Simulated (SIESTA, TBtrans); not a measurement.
# Transport through 6 layers of Ni in Cu(111), on the host's in-plane sites (relaxed at zero bias, lead layers held), part 3 of 4

Which level of theory is enough for the transmission of 6 layers of Ni in Cu(111), on the host's in-plane sites (relaxed at zero bias, lead layers held)? The current runs along the third cell vector; the first and last atoms are layers of the leads.

SIESTA 5.4.2 and TBtrans 5.4.2; PBE, numerical atomic orbitals (DZP), PseudoDojo norm-conserving files converted to PSML; other levels are named step by step (the session's first sound run).

So far. Step 3 (One principal layer of the lead): SIESTA lists orbital radii in bohr. The longest on the lead's atoms, 6.29 bohr, is 3.33 Å, so two such orbitals overlap up to 6.66 Å; the nearest atoms of layers two apart are 8.54 Å apart. The projectors of the pseudopotentials let the Hamiltonian reach a little farther than the overlap. Step 4 (The junction at zero bias, case PBE, DZP, periodic): This run is periodic; the leads' self-energies come in only at the next step.

In doubt: a PseudoDojo file used here is known to give poor structures and forces, which bears on pressures, cells, forces and phonons.

### 5. Transmission at zero bias, case PBE, DZP, periodic

This step: PBE, numerical atomic orbitals (DZP), PseudoDojo norm-conserving files converted to PSML; Hamiltonian of the periodic cell between leads' self-energies (TBtrans 5.4.2).

T(E) comes from the Green function of the saved Hamiltonian with both leads attached, energy by energy.

File TBT.fdf:

```
TS.Voltage 0 eV
TBT.HS DEV.TSHS
%block TBT.k
  20 0 0 0.0
  0 20 0 0.0
  0 0 1 0.0
%endblock TBT.k
%block TBT.Contour.line
  from -1.02 eV to 1.02 eV
  delta 0.04 eV
  method mid-rule
%endblock TBT.Contour.line
TBT.T.Bulk true
TBT.DOS.Gf true
TBT.T.Eig 0
TBT.Elecs.Eta 0.0001 eV
%include DEV.fdf
```

On the command line:

```bash
$ OMP_NUM_THREADS=1 mpirun -n 4 tbtrans TBT.fdf > periodic.tbt0.out
```

The log of the run:

```text
[set-up: chosen lines alone; mixer, timer, moment and ruler lines and repeats of a warning are left out throughout]
                           *  WELCOME TO TBtrans  *
reinit: Reading from file TBT.fdf
reinit: System Label: DEV
tbt: Number of transport k-points = 202
tbt: Electronic temperature (reference)             =  300.0000 K
tbt: No applied bias
tbt:           >> Electrodes <<
tbt: >> Left
tbt:   Chemical shift                               =    0.000000 eV
tbt:   Electronic temperature                       =  300.000000 K
tbt:   Electrode self-energy imaginary Eta          =  0.1000E-03 eV
tbt: >> Right
tbt:   Chemical shift                               =    0.000000 eV
tbt:   Electronic temperature                       =  300.000000 K
tbt:   Electrode self-energy imaginary Eta          =  0.1000E-03 eV
ts:              >> TBtrans contour <<
 Left principal cell is perfect!
 Right principal cell is perfect!
Region (12): [A]-device
  [ 4 -- 15 ]
  [ 1 -- 3 ]
  [ 4 -- 6 ]
  [ 16 -- 18 ]
  [ 13 -- 15 ]
Region (5): [TRI] device region
tbt: [memory] sum of electrode and sparse: 5.683 MB
tbt: Estimated file size of DEV.TBT_UP.nc: 13.569 MB
[...]
Currents (ensure entire Fermi function window):
Left -> Right, V [V] / I [A]:  0.00000     V /  0.00000     A
Left -> Right, V [V] / P [W]:  0.00000     V /  0.00000     W
[...]
tbt: Estimated file size of DEV.TBT_DN.nc: 13.569 MB
[...]
Currents (ensure entire Fermi function window):
Left -> Right, V [V] / I [A]:  0.00000     V /  0.00000     A
Left -> Right, V [V] / P [W]:  0.00000     V /  0.00000     W
```

Run time: 2.5 min. Hardware: 4 MPI ranks of Arm Neoverse V1, shared host; peak memory 0.27 GiB.

This step gave:

```
transmission of spin up   : 0.6365
transmission of spin down : 0.6055
open channels, spin up    : 0.8022
open channels, spin down  : 0.8022
conductance               : 0.6134 G₀
conductance per area      : 8.28e14 S/m²
```

Each spin. Table of transmission by energy, zero at the Fermi level:

```
energy (eV)     up   down
     -1.000  0.384  0.236
     -0.920  0.488  0.224
     -0.880  0.517  0.306
     -0.800  0.564  0.336
     -0.720  0.562  0.324
     -0.640  0.535  0.360
     -0.600  0.520  0.414
     -0.520  0.516  0.417
     -0.440  0.554  0.362
     -0.360  0.557  0.464
     -0.320  0.578  0.504
     -0.240  0.589  0.552
     -0.160  0.602  0.639
     -0.120  0.609  0.646
     -0.040  0.620  0.618
      0.000  0.637  0.605
      0.040  0.655  0.549
      0.120  0.640  0.507
      0.160  0.659  0.507
      0.240  0.671  0.508
      0.320  0.678  0.531
      0.360  0.681  0.547
      0.440  0.686  0.563
      0.520  0.692  0.581
      0.600  0.704  0.598
      0.640  0.715  0.588
      0.720  0.709  0.620
      0.800  0.715  0.645
      0.880  0.729  0.654
      0.920  0.732  0.653
      1.000  0.734  0.657
```

At the mean Fermi level; k in fractions of b1, b2. Transmission by k, spin up, the first 40 of 202 rows:

```
   k1         k2  weight         t
-0.45   1.74e-17   0.005    0.9965
 -0.4   3.68e-18   0.005    0.9787
-0.35  -1.00e-17   0.005    0.9992
 -0.3   1.25e-17   0.005    0.9932
-0.25   1.56e-17   0.005    0.9636
 -0.2   1.84e-18   0.005    0.9591
-0.15   6.27e-18   0.005    0.9684
 -0.1   9.21e-19   0.005    0.6432
-0.05   4.61e-19   0.005  4.99e-10
    0          0  0.0025  6.38e-11
  0.5  -3.11e-17  0.0025     0.971
-0.45       0.05   0.005    0.9353
 -0.4       0.05   0.005    0.9942
-0.35       0.05   0.005    0.9905
 -0.3       0.05   0.005    0.9999
-0.25       0.05   0.005    0.9876
 -0.2       0.05   0.005    0.9484
-0.15       0.05   0.005    0.9856
 -0.1       0.05   0.005    0.9187
-0.05       0.05   0.005   1.17e-7
    0       0.05   0.005  4.99e-10
 0.05       0.05   0.005  4.99e-10
  0.1       0.05   0.005   1.17e-7
 0.15       0.05   0.005    0.9188
  0.2       0.05   0.005    0.9859
 0.25       0.05   0.005    0.9486
  0.3       0.05   0.005    0.9876
 0.35       0.05   0.005    0.9999
  0.4       0.05   0.005    0.9905
 0.45       0.05   0.005     0.994
  0.5       0.05   0.005    0.9351
-0.45        0.1   0.005   0.01643
 -0.4        0.1   0.005   0.07711
-0.35        0.1   0.005    0.9575
 -0.3        0.1   0.005    0.9956
-0.25        0.1   0.005    0.9997
 -0.2        0.1   0.005    0.9877
-0.15        0.1   0.005    0.9404
 -0.1        0.1   0.005    0.9917
-0.05        0.1   0.005    0.9187
```

Mulliken DOS an atom, spin up over height of the atomic layer and energy from the Fermi level.

Values in states/eV, 22 rows by 12 columns, each cell a mean:
```
0.1 0.1 0.1 0.1 0.1 0.1 0.1 0.1 0.1 0.1 0.1 0.1
0.1 0.1 0.1 0.2 0.1 0.1 0.1 0.1 0.2 0.1 0.1 0.1
0.1 0.1 0.1 0.2 0.1 0.1 0.1 0.1 0.2 0.1 0.1 0.1
0.2 0.2 0.1 0.2 0.2 0.2 0.2 0.2 0.2 0.1 0.2 0.2
0.2 0.2 0.1 0.2 0.2 0.2 0.2 0.2 0.2 0.1 0.2 0.2
0.2 0.1 0.1 0.2 0.1 0.1 0.1 0.1 0.2 0.1 0.1 0.2
0.1 0.1 0.1 0.2 0.1 0.1 0.1 0.1 0.2 0.1 0.1 0.1
0.1 0.1 0.1 0.2 0.1 0.1 0.1 0.1 0.2 0.1 0.1 0.1
0.1 0.1 0.1 0.2 0.2 0.1 0.1 0.2 0.2 0.1 0.1 0.1
0.1 0.1 0.1 0.2 0.2 0.2 0.2 0.2 0.2 0.1 0.1 0.1
0.1 0.1 0.1 0.3 0.3 0.4 0.4 0.3 0.3 0.1 0.1 0.1
0.1 0.1 0.1 0.2 0.2 0.2 0.2 0.2 0.2 0.1 0.1 0.1
0.2 0.2 0.1 0.2 0.2 0.2 0.2 0.2 0.2 0.1 0.2 0.2
0.3 0.2 0.1 0.3 0.1 0.1 0.1 0.1 0.3 0.1 0.2 0.3
0.2 0.1 0.1 0.4 0.3 0.2 0.2 0.3 0.4 0.1 0.1 0.2
0.1 0.1 0.1 0.5 0.3 0.2 0.2 0.3 0.5 0.1 0.1 0.1
0.1 0.1 0.1 0.4 0.2 0.2 0.2 0.2 0.4 0.1 0.1 0.1
0.1 0.1 0.1 0.9 0.8 0.7 0.7 0.8 0.9 0.1 0.1 0.1
0.2 0.1 0.4 5.3 3.0 1.3 1.3 3.0 5.3 0.4 0.1 0.2
0.2 0.1 0.2 1.2 1.0 0.8 0.8 1.0 1.3 0.2 0.1 0.2
0.3 0.2 0.3 1.5 1.3 1.1 1.2 1.3 1.5 0.3 0.2 0.3
0.2 0.2 0.2 1.2 1.3 1.3 1.3 1.3 1.2 0.2 0.2 0.2
```
Columns: height of the atomic layer (Å) from 7.30 to 29.3; rows upwards: energy from the Fermi level (eV) from -1 to 1.

At the mean Fermi level; k in fractions of b1, b2. Transmission by k, spin down, the first 40 of 202 rows:

```
   k1         k2  weight         t
-0.45   1.74e-17   0.005    0.3365
 -0.4   3.68e-18   0.005    0.6523
-0.35  -1.00e-17   0.005    0.8691
 -0.3   1.25e-17   0.005    0.9569
-0.25   1.56e-17   0.005    0.9706
 -0.2   1.84e-18   0.005    0.9931
-0.15   6.27e-18   0.005    0.6968
 -0.1   9.21e-19   0.005    0.6039
-0.05   4.61e-19   0.005  7.64e-11
    0          0  0.0025  2.93e-11
  0.5  -3.11e-17  0.0025  0.003346
-0.45       0.05   0.005   0.05081
 -0.4       0.05   0.005    0.7725
-0.35       0.05   0.005    0.9867
 -0.3       0.05   0.005    0.9993
-0.25       0.05   0.005    0.9227
 -0.2       0.05   0.005    0.6901
-0.15       0.05   0.005    0.6558
 -0.1       0.05   0.005    0.7911
-0.05       0.05   0.005   1.02e-8
    0       0.05   0.005  7.64e-11
 0.05       0.05   0.005  7.63e-11
  0.1       0.05   0.005   1.01e-8
 0.15       0.05   0.005     0.791
  0.2       0.05   0.005    0.6546
 0.25       0.05   0.005    0.6905
  0.3       0.05   0.005    0.9234
 0.35       0.05   0.005    0.9986
  0.4       0.05   0.005    0.9866
 0.45       0.05   0.005    0.7904
  0.5       0.05   0.005    0.0479
-0.45        0.1   0.005  0.006909
 -0.4        0.1   0.005    0.9795
-0.35        0.1   0.005    0.8036
 -0.3        0.1   0.005    0.9837
-0.25        0.1   0.005     0.878
 -0.2        0.1   0.005    0.8756
-0.15        0.1   0.005    0.8419
 -0.1        0.1   0.005    0.9901
-0.05        0.1   0.005    0.7908
```

Mulliken DOS an atom, spin down over height of the atomic layer and energy from the Fermi level.

Values in states/eV, 22 rows by 12 columns, each cell a mean:
```
 0.1  0.1  0.1  0.2  0.2  0.2  0.2  0.2  0.2  0.1  0.1  0.1
 0.1  0.1  0.1  0.2  0.2  0.2  0.2  0.2  0.2  0.1  0.1  0.1
 0.2  0.1  0.1  0.3  0.2  0.2  0.2  0.2  0.3  0.1  0.1  0.2
 0.2  0.2  0.1  0.3  0.2  0.2  0.2  0.2  0.3  0.1  0.2  0.2
 0.2  0.2  0.1  0.3  0.2  0.2  0.2  0.2  0.3  0.1  0.2  0.2
 0.1  0.1  0.1  0.3  0.2  0.2  0.2  0.2  0.3  0.1  0.1  0.1
 0.1  0.1  0.1  0.3  0.2  0.2  0.2  0.2  0.3  0.1  0.1  0.1
 0.1  0.1  0.3  4.5 14.3 20.3 20.3 14.3  4.5  0.3  0.1  0.1
 0.1  0.1  0.3  4.1 12.5 17.6 17.6 12.5  4.1  0.3  0.1  0.1
 0.1  0.1  0.1  1.1  1.3  1.3  1.3  1.3  1.1  0.1  0.1  0.1
 0.2  0.1  0.1  1.3  2.0  1.8  1.9  2.0  1.3  0.1  0.1  0.2
 0.2  0.1  0.1  1.2  1.2  1.2  1.2  1.2  1.1  0.1  0.1  0.2
 0.2  0.2  0.2  1.0  1.1  1.2  1.2  1.1  1.0  0.2  0.2  0.2
 0.9  1.0  1.4  3.6  4.8  5.2  5.2  4.8  3.5  1.4  1.0  0.8
 0.1  0.1  0.2  1.2  0.9  0.9  0.9  0.9  1.2  0.2  0.1  0.1
 0.1  0.1  0.2  1.2  0.7  0.7  0.7  0.7  1.2  0.2  0.1  0.1
 0.1  0.1  0.2  1.3  0.9  0.9  0.9  0.9  1.3  0.2  0.1  0.1
 0.1  0.1  0.2  1.3  1.1  1.1  1.1  1.1  1.3  0.2  0.1  0.1
 0.1  0.1  0.2  0.8  0.6  0.8  0.8  0.6  0.8  0.2  0.1  0.1
 0.2  0.1  0.2  1.0  0.9  1.0  1.0  0.9  1.0  0.2  0.1  0.2
 0.2  0.2  0.3  1.4  0.9  1.0  1.0  0.9  1.4  0.3  0.2  0.2
 0.2  0.2  0.2  0.9  0.7  0.7  0.7  0.7  0.9  0.2  0.2  0.2
```
Columns: height of the atomic layer (Å) from 7.30 to 29.3; rows upwards: energy from the Fermi level (eV) from -1 to 1.

Each spin. Table of open channels of the lead, up = down by energy, zero at the Fermi level:

energy (eV), open channels of the lead, up = down and a bar from the least value:
```
   -1.000      0.617 
   -0.920      0.652 ####
   -0.880      0.682 #######
   -0.800      0.682 #######
   -0.720      0.712 ###########
   -0.640      0.712 ###########
   -0.600      0.712 ###########
   -0.520      0.697 #########
   -0.440      0.727 #############
   -0.360      0.727 #############
   -0.320      0.757 ################
   -0.240      0.802 #####################
   -0.160      0.802 #####################
   -0.120      0.802 #####################
   -0.040      0.802 #####################
    0.000      0.802 #####################
    0.040      0.802 #####################
    0.120      0.802 #####################
    0.160      0.787 ####################
    0.240      0.787 ####################
    0.320      0.787 ####################
    0.360      0.787 ####################
    0.440      0.817 #######################
    0.520      0.817 #######################
    0.600      0.877 ##############################
    0.640      0.847 ###########################
    0.720      0.847 ###########################
    0.800      0.847 ###########################
    0.880      0.847 ###########################
    0.920      0.847 ###########################
    1.000      0.832 #########################
```

The conductance is 0.613 G0. By hand: With G0 = 2e²/h = 77.48 µS, G = 0.613 × 77.48 µS = 47.5 µS, a resistance of 21.0 kΩ a cell. Per area that is a resistance of 0.00121 Ω µm².

### 6. Self-consistent junction, 0 V, case basis SZP

This step: PBE, numerical atomic orbitals (SZP), PseudoDojo norm-conserving files converted to PSML; periodic run of the junction (SIESTA 5.4.2).

Changed here: basis SZP. A smaller basis is cheaper as a rule and a larger one more complete; the conductance shows what that is worth. The electrode was run again at this level first.

File DEV.fdf:

```
SystemLabel DEV
NumberOfAtoms 18
NumberOfSpecies 2
%block ChemicalSpeciesLabel
  1 29 Cu
  2 28 Ni
%endblock ChemicalSpeciesLabel
LatticeConstant 1.0 Ang
%block LatticeVectors
  2.573869 0.000000 0.000000
  1.286934 2.229036 0.000000
  0.000000 0.000000 36.621574
%endblock LatticeVectors
AtomicCoordinatesFormat Ang
%block AtomicCoordinatesAndAtomicSpecies
  0.000000 0.000000 1.050777 1
  1.286934 0.743012 3.152332 1
  2.573869 1.486024 5.253887 1
  0.000433 0.000250 7.295961 1
  1.288019 0.743638 9.330558 1
  2.572241 1.485084 11.356214 1
  0.000490 0.000283 13.382744 2
  1.286958 0.743025 15.354531 2
  2.573912 1.486048 17.324203 2
  0.000046 0.000026 19.293120 2
  1.286880 0.742981 21.260362 2
  2.573825 1.485999 23.238588 2
  0.000270 0.000146 25.265564 1
  1.287986 0.743618 27.291622 1
  2.572639 1.485315 29.325940 1
  0.000000 0.000000 31.367686 1
  1.286934 0.743012 33.469241 1
  2.573869 1.486024 35.570796 1
%endblock AtomicCoordinatesAndAtomicSpecies
%block DM.InitSpin
  7 0.70
  8 0.70
  9 0.70
  10 0.70
  11 0.70
  12 0.70
%endblock DM.InitSpin
XC.Functional GGA
XC.Authors PBE
PAO.BasisSize SZP
PAO.EnergyShift 0.01 Ry
PAO.SplitNorm 0.15
Mesh.Cutoff 300 Ry
ElectronicTemperature 300 K
Spin polarized
MaxSCFIterations 200
SCF.MustConverge true
SCF.DM.Tolerance 0.0001
SCF.H.Tolerance 0.001 eV
SCF.Mixer.Method Pulay
SCF.Mixer.Weight 0.05
SCF.Mixer.History 10
WriteMullikenPop 1
%block kgrid.MonkhorstPack
  10 0 0 0.0
  0 10 0 0.0
  0 0 2 0.0
%endblock kgrid.MonkhorstPack
%block TS.Elecs
  Left
  Right
%endblock TS.Elecs
%block TS.Elec.Left
  HS ELEC.TSHS
  DM-init bulk
  chemical-potential Left
  semi-inf-direction -A3
  electrode-position 1
  bulk true
  Eta 0.0001 eV
  Out-of-core true
  tbt.Out-of-core false
%endblock TS.Elec.Left
%block TS.Elec.Right
  HS ELEC.TSHS
  DM-init bulk
  chemical-potential Right
  semi-inf-direction +A3
  electrode-position end -1
  bulk true
  Eta 0.0001 eV
  Out-of-core true
  tbt.Out-of-core false
%endblock TS.Elec.Right
%block TS.ChemPots
  Left
  Right
%endblock TS.ChemPots
%block TS.ChemPot.Left
  mu V/2
  contour.eq
    begin
      C-Left
      T-Left
    end
%endblock TS.ChemPot.Left
%block TS.Contour.C-Left
  part circle
  from -130.0 eV + V/2 to -10 kT + V/2
  points 40
  method g-legendre
%endblock TS.Contour.C-Left
%block TS.Contour.T-Left
  part tail
  from prev to inf
  points 10
  method g-fermi
%endblock TS.Contour.T-Left
%block TS.ChemPot.Right
  mu -V/2
  contour.eq
    begin
      C-Right
      T-Right
    end
%endblock TS.ChemPot.Right
%block TS.Contour.C-Right
  part circle
  from -130.0 eV - V/2 to -10 kT - V/2
  points 40
  method g-legendre
%endblock TS.Contour.C-Right
%block TS.Contour.T-Right
  part tail
  from prev to inf
  points 10
  method g-fermi
%endblock TS.Contour.T-Right
TS.Elecs.Neglect.Principal true
TS.Contours.Eq.Pole 2.5 eV
%block TS.Contours.nEq
  neq
%endblock TS.Contours.nEq
%block TS.Contour.nEq.neq
  part line
  from -|V|/2 - 5 kT to |V|/2 + 5 kT
  delta 0.02 eV
  method mid-rule
%endblock TS.Contour.nEq.neq
Diag.ParallelOverK true
SaveElectrostaticPotential true
DM.UseSaveDM true
SolutionMethod diagon
TS.HS.Save true
```

On the command line:

```bash
$ OMP_NUM_THREADS=1 mpirun -n 4 siesta DEV.fdf > szp.scf0.out
```

The log of the run:

```text
[...]
initatomlists: Number of atoms, orbitals, and projectors:     18   234   324
siesta: k-grid: Number of k-points = 116
Attempting to read DM from file... Failed...
InitMesh: MESH = 24 x 24 x 384 = 221184
[...]
iscf     Eharris(eV)        E_KS(eV)     FreeEng(eV)     dDmax    Ef(eV) dHmax(eV)
[...]
scf:   62   -89279.816029   -89279.816026   -89279.848460  0.000023 -1.716798  0.001740
   scf:   63   -89279.816024   -89279.816025   -89279.848460  0.000012 -1.716785  0.001236
   scf:   64   -89279.816025   -89279.816025   -89279.848460  0.000003 -1.716784  0.001105
   scf:   65   -89279.816024   -89279.816024   -89279.848460  0.000007 -1.716772  0.000545
[...]
SCF Convergence by DM+H criterion
max |DM_out - DM_in|         :     0.0000072748
max |H_out - H_in|      (eV) :     0.0005450772
SCF cycle converged after 65 iterations
siesta:         Total =  -89279.816024
siesta:         Fermi =      -1.716772
Job completed
```

It took 5.2 min on 4 MPI ranks; peak memory 0.83 GiB.

Numbers from this step:

- free energy: -89279.8485 eV
- Fermi energy: -1.717 eV
- orbitals: 234

Mulliken moment by atom:

```
atom  Mulliken moment (μB)
 Cu1                 0.001
 Cu2                -0.002
 Cu3                -0.006
 Cu4                 0.002
 Cu5                 0.005
 Cu6                -0.028
 Ni7                 0.589
 Ni8                 0.728
 Ni9                 0.724
Ni10                 0.724
Ni11                 0.729
Ni12                 0.589
Cu13                -0.028
Cu14                 0.005
Cu15                 0.002
Cu16                -0.006
Cu17                -0.002
Cu18                 0.001
```

(Part 3 of 4 ends here.)

[Logs are printed without paths, hosts, clocks, repeated set-up lines and the standing remarks that a program may print on its own settings, such as how far it seeks lower states.]

[Hosts, paths, dates, database ids (printed as entryN), source tags and the programs' standing remarks are cut or masked in the printed files.]

[The hand estimate by Mott's formula is printed only where it lies within 25 % of the full integral.]
